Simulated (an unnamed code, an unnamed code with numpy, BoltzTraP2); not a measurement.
**KLaSe2 (invented, started as CuAu-ordered zincblende): polar coupling, polarons and model mobilities**

Estimate the carrier mobilities of KLaSe2 (invented, started as CuAu-ordered zincblende) from masses, dielectric constants, phonons and deformation potentials. The cell was relaxed beforehand at this level; its volume lies 17.2 % under that of the starting entry.

Program: the unnamed code. Level of theory: DFT PBEsol, scalar-relativistic, plane waves, PAW. Results are calculated unless marked as measured.

## Step 1: Starting point

The structure is tetragonal, space group P-4m2 (No. 115). The conventional cell has a = 4.667 Å, b = 4.667 Å, c = 7.676 Å, α = 90.00°, β = 90.00°, γ = 90.00°. Nearest to K lie 4 Se at 3.21 Å. Nearest to La lie 4 Se at 2.85 Å. Nearest to Se lie 2 La at 2.85 Å and 2 K at 3.21 Å. Farther neighbours and most contacts between anions are not listed.

## Step 2: Tight relaxation

The runs that follow take small differences, which need a base closer to rest than an ordinary relaxation gives.

Input file input.yaml:

```yaml
crystal:
  lattice:
    - [4.6666210657, 0.0, 0.0]
    - [0.0, 4.6666210657, 0.0]
    - [0.0, 0.0, 7.6763243236]
  atoms:
    - { symbol: K, position: [0.0, 0.0, 0.0] }
    - { symbol: La, position: [0.5, 0.5, 0.5] }
    - { symbol: Se, position: [0.0, 0.5, 0.2866820931] }
    - { symbol: Se, position: [0.5, 0.0, 0.7133179069] }
kpoints:
  mp_grid: { grid: [6, 6, 4] }
hamiltonian:
  xc: pbesol
scf:
  occupations: { method: fixed }
output:
  forces: true
  stress: true
  eigenvalues: true
  write_density: true
  write_potential: true
  elf: true
  volumetric_format: npy
relax:
  adjacent_minimum: "off"
  f_tol: 0.001
  max_steps: 60
  cell: { stress_tol: 0.01 }
```

The run is started by

```sh
> dft run input.yaml --threads 2 --pin off --max-ram 5120MiB --backend cpu --events-out ev --progress --plain --runs-dir out
```

Numbers of over 12 decimals in the logs are rounded to 6 here.

Output:

```text
Engine: dft, x86_64-unknown-linux-gnu
Pseudopotentials: kind: paw
Pseudopotential: K, paw, valence charge 9, recommended cutoff 420 eV (normal), K.paw
Pseudopotential: La, paw, valence charge 11, recommended cutoff 420 eV (normal), La.paw
Pseudopotential: Se, paw, valence charge 16, recommended cutoff 420 eV (normal), Se.paw
Functional definition: PBEsol
  exchange = pbesol_x
[...]
F+E_penalty+E_count = -18531.58672018 eV   max|allowed force component| = 1.344e-4 eV/Å   (the final SCF, on the basis selected at the relaxed cell)
  cell:  # Å, volume = 167.1700 Å³
    - [4.6666210657, 0.0, 0.0]
    - [0.0, 4.6666210657, 0.0]
    - [0.0, 0.0, 7.6763243236]
  atoms:
    - { symbol: K, position: [0.0, 0.0, 0.0] }
    - { symbol: La, position: [0.500000, 0.500000, 0.5] }
    - { symbol: Se, position: [0.0, 0.500000, 0.2866820931] }
    - { symbol: Se, position: [0.500000, 0.0, 0.7133179069] }
[key lines of the parts left out:]
SCF converged after 7 iterations
Free energy (F): -18531.586720 eV
Fermi energy:    3.360869 eV
P = ⅓ Tr σ = -0.0035 GPa (-0.035 kbar)
```

Elapsed: 5.1 s, on 2 threads of AMD EPYC 9R45, shared host; peak memory 0.56 GiB.

Little changed from the start: no atom moved by 0.005 Å and no cell edge by 0.1 %.

Numbers from this step:

* free energy: -18531.5867 eV
* pressure: -0.003469 GPa
* energy per atom: -4632.8967 eV
* volume per atom: 41.79 Å³
* VBM k: 0, 0, 0
* CBM k: 0, 0, 0
* gap on the ground-state mesh: 2.332 eV
* direct gap on the ground-state mesh: 2.332 eV

## Step 3: Curvature at the band edges

Central differences along 13 directions give the curvature at each extremum. Two step lengths are used, which the caption names.

input.yaml, the sections that differ from step 2:

```yaml
scf:
  occupations: { method: gaussian, width: 0.01 }
  n_extra_bands: 10
output:
  eigenvalues: true
  eigenstates:
    kpoints:
      - [0.0, 0.0, 0.0]
      - [0.005941726, 0.0, 0.0]
      - [0.0, 0.005941726, 0.0]
      - [0.0, 0.0, 0.0097738]
      - [0.004201435, 0.004201435, 0.0]
      - [0.004201435, -0.004201435, 0.0]
      - [0.004201435, 0.0, 0.00691112]
      - [0.004201435, 0.0, -0.00691112]
      [... 204 more points cut here ...]
checkpoint:
  read: start.run
  write: ck
  compress: false
  write_wavefunctions: false
  write_every: 100000
# crystal, kpoints, hamiltonian: as in step 2
# relax: removed
```

Output:

```text
Warning: checkpoint.read: basis.xc_grid differs: saved 2, current 1 (points along each axis for each point of the dense box; where the key is left out runs that use forces, runs that use the stress, dielectric runs by a finite field, finite-displacement phonons, runs of phonons.displacement_patterns under a GGA or a meta-GGA, phonons by method: dfpt, dielectric runs by the response, runs on support functions, runs on [...]
[...]
--- Band table (eV; the first three rows and the last of 30) ---
  k-point 0: bands = [... 22 lower, 2.2368, 2.2368, 3.3609, 3.3609, 5.6931, 6.4100, 6.5770, 6.6178, ... 6 higher]
  k-point 1: bands = [... 22 lower, 2.2452, 2.2452, 3.3449, 3.3449, 5.8896, 6.4089, 6.5764, 6.6188, ... 6 higher]
  k-point 2: bands = [... 22 lower, 2.2539, 2.2539, 3.3287, 3.3287, 6.1065, 6.4186, 6.5759, 6.6197, ... 6 higher]
  k-point 29: bands = [... 22 lower, 2.6764, 2.7172, 2.9815, 2.9815, 6.2314, 6.2314, 6.4945, 6.5500, ... 6 higher]
[key lines of the parts left out:]
SCF converged after 2 iterations
Free energy (F): -18531.586763 eV
Fermi energy:    4.526996 eV
```

Wall time 12 s (2 threads); peak memory 0.89 GiB; 24 s of CPU time.

Numbers from this step:

| Quantity | Value |
| --- | --- |
| free energy | -18531.5868 eV |
| gap | 2.332 eV |
| least direct gap at the extrema | 2.332 eV |

Principal masses from central differences at 0.008 and 0.03 1/Å; none where several bands meet, where no mass tensor could be fitted or where the gap at the point is too small for a parabola. Band extrema:

| band | point | k1 | k2 | k3 | valleys in the zone | degeneracy | E - E_VBM (eV) | direct gap there (eV) | m1 (m_e) | m2 (m_e) | m3 (m_e) | DOS mass of one valley (m_e) | conductivity mass (m_e) | non-parabolicity (1/eV) |
| --- | --- | --- | --- | --- | --- | --- | --- | --- | --- | --- | --- | --- | --- | --- |
| conduction | Γ | 0 | 0 | 0 | 1 | 1 | 2.332 | 2.332 | 0.496 | 0.496 | 0.684 | 0.552 | 0.546 | - |
| conduction | Γ-M 0.82 | 0.4099 | 0.4099 | 0 | 4 | 1 | 2.844 | 3.199 | 1.22 | 2.54 | 5.63 | 2.59 | 2.15 | - |
| valence | Γ | 0 | 0 | 0 | 1 | 2 | 0 | 2.332 | - | - | - | - | - | - |
| valence | A | -0.5 | -0.5 | -0.5 | 1 | 2 | -0.3794 | 3.25 | - | - | - | - | - | - |

The refined gap is 2.332 eV, within a few meV of the value on the ground-state mesh. Spin–orbit coupling is left out, and with these heavy atoms it can move the edges and change the masses.

## Step 4: Deformation potentials

Levels of different cells share no zero. Differences between bands need none; single edges are taken against the potential at the nuclei and a deep semicore band.

This step: DFT PBEsol, scalar-relativistic, plane waves, PAW (unnamed code with numpy post-processing).

This step gave:

* modulus for uniform scaling (Voigt): 21.5 GPa
* conduction volume potential: -0.748 eV, from the deepest semicore band
* valence volume potential: -0.025 eV, from the deepest semicore band
* longitudinal constants: 29.9, 29.9, 32.1 GPa, along x, y and z of the run's Cartesian frame, ions relaxed
* effective acoustic potentials: 0.97, 1.71 eV, electrons and holes, as the scattering model takes them: the volume part, with a shear part where a uniaxial potential or b and d were obtained; below cubic symmetry the r.m.s. over the strain directions that were run, each counted once
* bulk modulus: 20.9 GPa
* volume deformation potential of the gap: -0.723 eV, dE_gap/dlnV
* pressure coefficient of the gap: 11.4 meV/GPa

Central differences at +-0.005; hydro per unit volume strain; mean over a degenerate set; potential at the nuclei: smooth potential under a Gaussian of 0.2 Å, mean over atoms; neither reference gives absolute potentials. Deformation, by row:

| strain | band | point | kx (Å⁻¹) | ky (Å⁻¹) | kz (Å⁻¹) | dE/d(strain), from the electrostatic potential at the nuclei (eV) | the same from the deepest semicore band (eV) | lowest branch less the mean (eV) | highest branch less the mean (eV) |
| --- | --- | --- | --- | --- | --- | --- | --- | --- | --- |
| hydro | conduction | Γ | 0 | 0 | 0 | 0.711 | -0.748 | - | - |
| hydro | conduction | Γ-M 0.82 | -0.552 | -0.552 | 0 | 1.073 | -0.386 | - | - |
| hydro | valence | Γ | 0 | 0 | 0 | 1.435 | -0.025 | 0 | 0 |
| xx | conduction | Γ | 0 | 0 | 0 | 0.808 | -0.474 | - | - |
| xx | conduction | Γ-M 0.82 | -0.552 | -0.552 | 0 | 0.492 | -0.79 | - | - |
| xx | valence | Γ | 0 | 0 | 0 | 0.716 | -0.566 | -2.094 | 2.094 |
| zz | conduction | Γ | 0 | 0 | 0 | 0.537 | -1.282 | - | - |
| zz | conduction | Γ-M 0.82 | -0.552 | -0.552 | 0 | 2.247 | 0.428 | - | - |
| zz | valence | Γ | 0 | 0 | 0 | 2.877 | 1.059 | 0 | 0 |

One per cent more volume, by uniform scaling, moves the gap of 2.33 eV by -7 meV.

## Step 5: Zone-centre phonons and dielectric response

The response to fields and displacements at Γ gives ε∞, the Born charges and the optical modes.

This step: DFT PBEsol, scalar-relativistic, plane waves, PAW (unnamed code).

input.yaml, the sections that differ from step 3:

```yaml
scf:
  occupations: { method: fixed }
output:
  eigenvalues: true
phonons:
  method: dfpt
  dielectric: true
  rigid_motions: translations
# crystal, kpoints, hamiltonian: as in step 3
# checkpoint: removed
```

Output:

```text
[...]
Crystal: 4 atoms, lattice volume = 167.170 Å³
Basis set: ecut = 420 eV, 3233 PW (Γ), exchange–correlation on 64×64×108 points (8 copies of the dense FFT grid, shifted against one another)
Bands: 32, of which v1, the nominal top of the filled ones, is band 26 counted from 1 (25 counted from 0)
Symmetry: 8 space group operations
k-points: 76 of 144 (irreducible under 1 space group operation, time reversal used)
[...]
optical modes at Γ + LO–TO along q̂ = [1.0000, 0.0000, 0.0000]:
      ω (cm⁻¹)  modes    IR ((D/Å)²/amu)
[...]
optical modes at Γ + LO–TO along q̂ = [0.0000, 1.0000, 0.0000]:
      ω (cm⁻¹)  modes    IR ((D/Å)²/amu)
[...]
optical modes at Γ + LO–TO along q̂ = [0.0000, 0.0000, 1.0000]:
      ω (cm⁻¹)  modes    IR ((D/Å)²/amu)
[...]
147.10      1             0.0000
        149.13      1             0.6031
        170.57      2            10.8040
        206.28      1             2.8884
[key lines of the parts left out:]
SCF converged after 10 iterations
Free energy (F): -18531.586720 eV
Fermi energy:    3.360870 eV
```

It took 76 s on 2 threads; peak memory 2 GiB.

This step gave:

```
free energy : -18531.5867 eV
point group : -42m
```

ε∞:

```
4.22 0.00 0.00
0.00 4.22 0.00
0.00 0.00 3.39
```

ε₀ (ions relaxed, fixed cell):

```
7.43 0.00 0.00
0.00 7.43 0.00
0.00 0.00 5.28
```

Born charge (rows field, columns displacement) (e), principal values of the symmetric part by kind of site:

| atom | atoms with these values | low | middle | high | mean |
| --- | --- | --- | --- | --- | --- |
| K1 | 1 | 0.93 | 0.93 | 1.57 | 1.14 |
| La2 | 1 | 1.69 | 3.53 | 3.53 | 2.92 |
| Se3 | 2 | -3.30 | -1.63 | -1.16 | -2.03 |

In full for K1:

```
0.93 0.00 0.00
0.00 0.93 0.00
0.00 0.00 1.57
```

Transverse modes. Infrared lines, with heights relative to the strongest:

| position (cm⁻¹) | label | IR intensity ((D/A)^2/amu), degenerate modes summed, relative |
| --- | --- | --- |
| 32 | E | 0.0 |
| 108 | E | 14 |
| 135 | B2 | 16 |
| 147 | A1 | 0.0 |
| 171 | E | 100 |
| 183 | B2 | 16 |

No LO-TO term; unit eigenvectors of the mass-weighted matrix. Modes at Γ, with each element's share of the kinetic energy:

| mode | frequency (cm⁻¹) | symmetry | K % | La % | Se % |
| --- | --- | --- | --- | --- | --- |
| 1 | 0.0 | - | 12 | 41 | 47 |
| 2 | 0.0 | - | 12 | 41 | 47 |
| 3 | 0.0 | - | 12 | 41 | 47 |
| 4 | 32.0 | E | 21 | 20 | 59 |
| 5 | 32.0 | E | 21 | 20 | 59 |
| 6 | 108.2 | E | 68 | 0 | 32 |
| 7 | 108.2 | E | 68 | 0 | 32 |
| 8 | 134.7 | B2 | 88 | 5 | 7 |
| 9 | 147.1 | A1 | 0 | 0 | 100 |
| 10 | 170.6 | E | 0 | 39 | 61 |
| 11 | 170.6 | E | 0 | 39 | 61 |
| 12 | 183.1 | B2 | 0 | 54 | 46 |

Displacements in mode 4 (32.0 cm⁻¹), the largest set to 1:
```
K1   0.98  0.24  0.00
La2 -0.51 -0.13  0.00
Se3 -0.60  0.25  0.00
Se4  1.00 -0.15  0.00
```

Displacements in mode 10 (170.6 cm⁻¹), the largest set to 1:
```
K1  -0.01  0.00  0.00
La2 -0.60  0.00  0.00
Se3  1.00  0.00  0.00
Se4  0.06  0.00  0.00
```

The ions raise the dielectric constant from 3.95 to 6.71, as means over the axes. At Γ itself the modes leave out the LO-TO term; with it the longitudinal polar modes lie above their transverse partners.

## Step 6: Polaron and mobility models

The masses and dielectric data now enter closed formulas: Feynman's polaron for polar coupling, and, with the potentials and the stiffness, relaxation times for acoustic, polar and impurity scattering.

This step: DFT PBEsol, scalar-relativistic, plane waves, PAW (unnamed code with numpy post-processing).

Parabolic valleys; elastic rates added, polar scattering with in-scattering (Rode's ladder). Electrons at 300 K, model:

| n = N_ionised (cm^-3) | mobility (cm²/Vs) | \|S\| (uV/K) | conductivity (S/cm) | power factor (uW/cm K²) |
| --- | --- | --- | --- | --- |
| 1.00e15 | 41.4 | 1003 | 0.00663 | 0.00667 |
| 1.00e16 | 40.9 | 806 | 0.0656 | 0.0426 |
| 1.00e17 | 38.8 | 613 | 0.622 | 0.234 |
| 1.00e18 | 33.5 | 428 | 5.37 | 0.983 |
| 1.00e19 | 28.9 | 243 | 46.3 | 2.74 |
| 1.00e20 | 27.4 | 89 | 439 | 3.51 |

Isotropic Froehlich model, one effective LO mode; binding, v, w, mass and radius near 0 K, while the mobility takes v and w at 300 K. Polarons, by row:

| carrier | Froehlich alpha | alpha hw (meV) | Feynman binding energy (meV) | v | w | model mass v²/w² (band masses) | radius (Å) | Hellwarth mobility at 300 K (cm²/Vs) |
| --- | --- | --- | --- | --- | --- | --- | --- | --- |
| electron | 1.81 | 45.3 | 46.7 | 3.17 | 2.7 | 1.38 | 30.8 | 27.7 |
| hole | 4.23 | 106 | 114 | 3.71 | 2.26 | 2.7 | 8.03 | 1.61 |

300 K, model. The mobility, electron, mobility by carriers:

| carriers (cm^-3) | mobility, electron, mobility (cm²/Vs) |
| --- | --- |
| 1.0e15 | 41.4 |
| 1.0e16 | 40.9 |
| 1.0e17 | 38.8 |
| 1.0e18 | 33.5 |
| 1.0e19 | 28.9 |
| 1.0e20 | 27.4 |

Models at n = N_ionised = 1e16 cm^-3; no intervalley or optical deformation scattering. Electron mobility against temperature; values in cm²/Vs:

| temperature (K) | Hellwarth polaron | acoustic | polar optical | impurity | total |
| --- | --- | --- | --- | --- | --- |
| 100 | 115 | 46100 | 418 | 3830 | 320 |
| 150 | 55.8 | 25100 | 131 | 6080 | 120 |
| 200 | 39.3 | 16300 | 72.8 | 8550 | 69.6 |
| 300 | 27.7 | 8870 | 41.7 | 14000 | 40.9 |
| 400 | 22.9 | 5760 | 32.1 | 20000 | 31.7 |
| 500 | 20.2 | 4120 | 27.5 | 26500 | 27.2 |
| 700 | 17 | 2490 | 22.6 | 40600 | 22.3 |

Models at n = N_ionised = 1e16 cm^-3; no intervalley or optical deformation scattering. The hole mobility, Hellwarth polaron by temperature:

| temperature (K) | hole mobility, Hellwarth polaron (cm²/Vs) |
| --- | --- |
| 100 | 5.84 |
| 150 | 2.86 |
| 200 | 2.09 |
| 300 | 1.61 |
| 400 | 1.42 |
| 500 | 1.32 |
| 700 | 1.19 |

Formulas: α = (e²/4πε₀ħ)(1/ε∞ − 1/ε₀)√(m/2ħω) with the density-of-states mass of one valley; Feynman's variational v and w at temperature (Ōsaka), with Hellwarth's mobility on the conductivity mass; acoustic rate ∝ D² kT g(E)/C; Brooks–Herring impurities; elastic rates added at each energy, and the polar term solved with its in-scattering on Rode's ladder of energies E ± ħω; hydrogenic level 13.6 eV · m/ε₀² on the conductivity mass. The relaxation-time rows were computed again from the same inputs, since a first pass had left out the in-scattering and read low.

The models took:

| Property | Result |
| --- | --- |
| masses from | DFT PBEsol, scalar-relativistic, plane waves, PAW  |
| coupling from | DFT PBEsol, scalar-relativistic, plane waves, PAW  |
| ε∞ | 3.948  |
| ε static | 6.714  |
| LO energy | 25.09 meV, effective (Hellwarth-Biaggio B) |
| longitudinal modulus | 30.6 GPa |
| potential reference | deepest semicore band  |
| electron DOS mass | 0.552 m_e, one valley and band |
| electron conductivity mass | 0.546 m_e |
| electron valleys or bands | 1  |
| electron deformation potential | 0.97 eV (0.5 at least) |
| hole DOS mass | 3.02 m_e, one valley and band |
| hole conductivity mass | 2.35 m_e |
| hole valleys or bands | 2  |

## Step 7: Results

```json
{
  "electron polaron": "α = 1.81, binding 46.7 meV, Hellwarth mobility (polar modes) 27.7 cm²/Vs at 300 K",
  "hole polaron": "α = 4.23, binding 114 meV, Hellwarth mobility (polar modes) 1.61 cm²/Vs at 300 K",
  "electron mobility, model, 300 K, 1e17 cm⁻³": "38.8 cm²/Vs"
}
```

What this shows: The relaxation-time mobilities include in-scattering, computed again from the inputs after a first pass without it. Both carriers couple with intermediate strength, and form large polarons of raised mass. No relaxation-time mobility is given for the hole: its polar coupling is too strong for a scattering picture. The continuum model cannot tell whether a carrier traps itself on a few atoms, as holes do in many halides and oxides. Two models stand side by side: the polaron model dresses the carrier and counts polar modes alone, while the relaxation-time model keeps the bare mass and adds acoustic and impurity scattering, so their mobilities need not agree. Hellwarth's formula also reads low where kT is well under the phonon energy, by about 3kT/2ħω. For electrons at 300 K and 1e16 cm⁻³ the polar optical scattering limits the model's mobility. The pressure coefficient in the table follows from the strain along each axis, since pressure strains this cell unevenly. These are closed-form models on parabolic, isotropic bands, good for trends. They leave out intervalley, optical deformation and piezoelectric scattering, so where polar coupling is weak the mobilities can be several times too high, for holes up to ten times. Semilocal functionals usually give gaps that are too small, and light masses that are too light along with them. Spin–orbit coupling is left out, which can shift and split bands of the heavier elements. The structure was built on a prototype and is not known to exist; its stability against other structures was not tested. Below cubic symmetry pressure strains the axes unequally, so the pressure coefficient is built from the potentials along the axes and differs from −a/B.

[Launcher and loader lines and one remark on files are left out of these logs.]

[Logs are printed without paths, hosts, clocks, repeated set-up lines and the standing remarks that a program may print on its own settings, such as how far it seeks lower states.]

[Hosts, paths, dates, database ids (printed as entryN), source tags and the programs' standing remarks are cut or masked in the printed files.]
